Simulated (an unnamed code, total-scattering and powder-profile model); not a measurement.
# ZnCr2P2: G(r) from the structure

Space group I4/mmm (no. 139), a = 3.8975 Å, c = 8.8218 Å.

```
site  atom    x  y       z
  2a    Zn    0  0       0
  4d    Cr  1/2  0     1/4
  4e     P    0  0  0.3771
```

The structure is made up (other elements in a known structure type) and was relaxed with DFT (PBEsol) in that symmetry; it need not be stable.

G(r) = 4πr[ρ(r) − ρ₀] is calculated in real space: each pair gives a Gaussian of variance (Ui + Uj)(1 − δ₂/r² + Qbroad²r²) and weight bi bj/⟨b⟩², damped by exp(−(Qdamp r)²/2) and cut at Qmax. Settings: X-ray weights (bi = Z), Uiso Zn 0.0075, Cr 0.0088, P 0.0098 Å², Qmax 24 Å⁻¹, Qdamp 0.04 Å⁻¹, Qbroad 0.017 Å⁻¹, δ₂ 2 Å², r up to 15.0 Å.

Predict G(r) up to 15 Å.

| maximum (Å) | G (Å⁻²) | heaviest pairs near it |
| --- | --- | --- |
| 2.24 | 2.2 | Cr–P 2.249 Å, 4 per Cr on average |
| 2.93 | 7.3 | Zn–Cr 2.943 Å, 8 per Zn on average; Zn–P 2.961 Å, 8 per Zn on average |
| 3.87 | 1.8 | Cr–P 3.823 Å, 4 per Cr on average; Cr–Cr 3.898 Å, 4 per Cr on average; Zn–Zn 3.898 Å, 4 per Zn on average |

Weights bi bj/⟨b⟩² an atom pair: Zn–Zn 1.93, Zn–Cr 1.54, Zn–P 0.96, Cr–Cr 1.23, Cr–P 0.77, P–P 0.48.

Further pairs under 3.3 Å, not among the heaviest above: P–P 2.168 Å, 1 per P; Cr–Cr 2.756 Å, 4 per Cr.

Maxima of clear prominence from the shortest distance on, r in Å (G in Å⁻²): 2.24 (2.2), 2.93 (7.3), 3.87 (1.8), 4.48 (0.3), 4.91 (2.6), 5.18 (2.7), 6.23 (2.0), 7.04 (0.6), 7.63 (2.8), 8.28 (0.1), 8.80 (1.4), 9.78 (4.4), 10.36 (2.0), 10.84 (1.3), 11.81 (2.9), 12.36 (5.5), 13.07 (-1.1), 14.08 (0.4), 14.55 (5.6).

```text
 0.90  -0.84   1.00  -0.95   1.10  -1.02   1.20  -1.13
 1.30  -1.22   1.40  -1.30   1.50  -1.42   1.60  -1.48
 1.70  -1.60   1.80  -1.69   1.90  -1.71   2.00  -1.55
 2.10  -0.10   2.20   1.94   2.30   1.66   2.40  -0.68
 2.50  -1.94   2.60  -1.28   2.70   0.47   2.80   3.72
 2.90   7.02   3.00   6.03   3.10   1.29   3.20  -1.73
 3.30  -2.09   3.40  -2.21   3.50  -2.27   3.60  -2.03
 3.70  -0.90   3.80   1.17   3.90   1.63   4.00  -0.44
 4.10  -2.63   4.20  -3.23   4.30  -2.19   4.40  -0.44
 4.50   0.24   4.60  -0.80   4.70  -1.08   4.80   1.07
 4.90   2.60   5.00   2.10   5.10   2.29   5.20   2.67
 5.30   1.64   5.40   1.04   5.50   0.71   5.60  -0.98
 5.70  -2.21   5.80  -1.37   5.90  -0.32   6.00  -0.29
 6.10   0.41   6.20   1.85   6.30   1.42   6.40  -0.83
 6.50  -2.49   6.60  -2.79   6.70  -2.27   6.80  -1.49
 6.90  -0.46   7.00   0.55   7.10   0.33   7.20  -0.69
 7.30  -0.78   7.40   0.29   7.50   1.81   7.60   2.74
 7.70   2.64   7.80   2.41   7.90   1.99   8.00   0.68
 8.10  -0.45   8.20  -0.26   8.30   0.09   8.40  -0.98
 8.50  -2.35   8.60  -1.77   8.70   0.30   8.80   1.44
 8.90   0.46   9.00  -1.94   9.10  -3.85   9.20  -3.70
 9.30  -2.41   9.40  -1.81   9.50  -0.93   9.60   1.62
 9.70   3.90   9.80   4.38   9.90   3.93  10.00   2.34
10.10  -0.02  10.20  -0.36  10.30   1.42  10.40   1.77
10.50  -0.36  10.60  -1.84  10.70  -0.65  10.80   1.10
10.90   0.87  11.00  -0.83  11.10  -2.14  11.20  -2.68
11.30  -3.19  11.40  -3.80  11.50  -3.86  11.60  -2.27
11.70   0.91  11.80   2.90
```
(pairs of r in Å and G in Å⁻²)

Partial contributions at the maxima (each with its share of the baseline):

```
r (Å)  Zn-Zn  Zn-Cr  Zn-P  Cr-Cr  Cr-P   P-P
 2.20   -0.2   -0.5  -0.3   -0.4   3.2   0.2
 2.90   -0.2    4.8   2.7    0.6  -0.7  -0.2
 3.90    1.1   -0.9  -0.6    0.9   0.8   0.3
 4.50   -0.3   -1.0  -0.6   -0.3   2.3   0.2
 4.90   -0.3    5.3  -0.3   -0.7  -1.1  -0.3
 5.20    1.6   -0.9   0.8    1.4  -0.8   0.5
 6.20   -0.4    0.9   2.1    0.8  -1.1  -0.4
 7.00   -0.5    0.1  -0.8    0.2   1.8  -0.3
 7.60    2.2   -0.8  -0.6    1.9  -0.7   0.9
 8.30   -0.6    1.6   1.2   -0.8  -1.0  -0.4
 8.80    0.5   -0.3  -1.1    0.5   1.5   0.4
 9.80   -0.2    0.8   0.8    1.7   1.7  -0.4
```

The run (unnamed code, cell relaxation, PBEsol, spin-polarised, ZnCr2P2, 5 atoms, k-mesh 10×10×10, cutoff 420 eV) took 49 s on 4 threads of Intel Xeon 6975P-C (Granite Rapids), shared host.

[Logs are printed without paths, hosts, clocks, repeated set-up lines and the standing remarks that a program may print on its own settings, such as how far it seeks lower states.]

[A formula made up here can match a known compound.]
